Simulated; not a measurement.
WSSe/WSSe (bilayer of trigonal-prismatic sheets), computed twice by G0W0.

The cell holds 6 atoms: 2 W, 2 S and 2 Se. Its edges and angles: a = 3.221 Å, b = 3.221 Å, c = 42.000 Å, α = 90.0°, β = 90.0°, γ = 120.0°. Regions: layer 1 (WSSe), 3 atoms (1 W, 1 S and 1 Se); layer 2 (WSSe), 3 atoms (1 W, 1 S and 1 Se). Vacuum lies along c.

```xyz
6
Lattice="3.2206 0.0000 0.0000 -1.6103 2.7891 0.0000 0.0000 0.0000 42.0000" Properties=species:S:1:pos:R:3
W     0.0000    1.8594   18.0231
S     1.6103    0.9297   19.5628
Se    1.6103    0.9297   16.3055
W     0.0000    0.0000   23.9762
S     0.0000    1.8594   22.4375
Se    0.0000    1.8594   25.6945
```

The structure was relaxed with PBE-D3(BJ). The runs that relaxed it are not among those shown. Spin-orbit coupling is left out unless a run names it.

The first (start PBE, 6×6×1 mesh, 556 empty bands, screening to 75 eV, PAW set soft_1 files; 4 threads of Arm Neoverse V1, shared host) gave, on its mesh: starting gap 1.03 eV, G0W0 gap 1.50 eV, mean of 1 + 4πα/V (set by the cell height) 3.91, 11 min.

Q: The second changes empty bands from 556 to 224 and screening cutoff (eV) from 75.0 to 41. What does it give?

It gave: starting gap 1.03 eV, G0W0 gap 1.44 eV, mean of 1 + 4πα/V (set by the cell height) 3.94, 1.9 min. The G0W0 gap moves by −0.06 eV, +0.00 eV from the start and −0.06 eV from the correction. Σc changes by +0.34 eV at the valence top and +0.28 eV at the conduction bottom, and Σx − Vxc between them by +0.00 eV.

Limits: not at the basis limit; coarse mesh for a sheet; no spin-orbit coupling.

[Paths, hosts, dates, memory and timing lines, banners, echoed tables and standing remarks are left out of the program output.]

[Logs are printed without paths, hosts, clocks, repeated set-up lines and the standing remarks that a program may print on its own settings, such as how far it seeks lower states.]

[Runs of the session that timed out or met a known fault of the program may be left out.]

[Cells called generated may have been cut or substituted from an entry of the Crystallography Open Database or the Materials Project.]

[Hosts, paths, dates, database ids (printed as entryN), source tags and the programs' standing remarks are cut or masked in the printed files.]
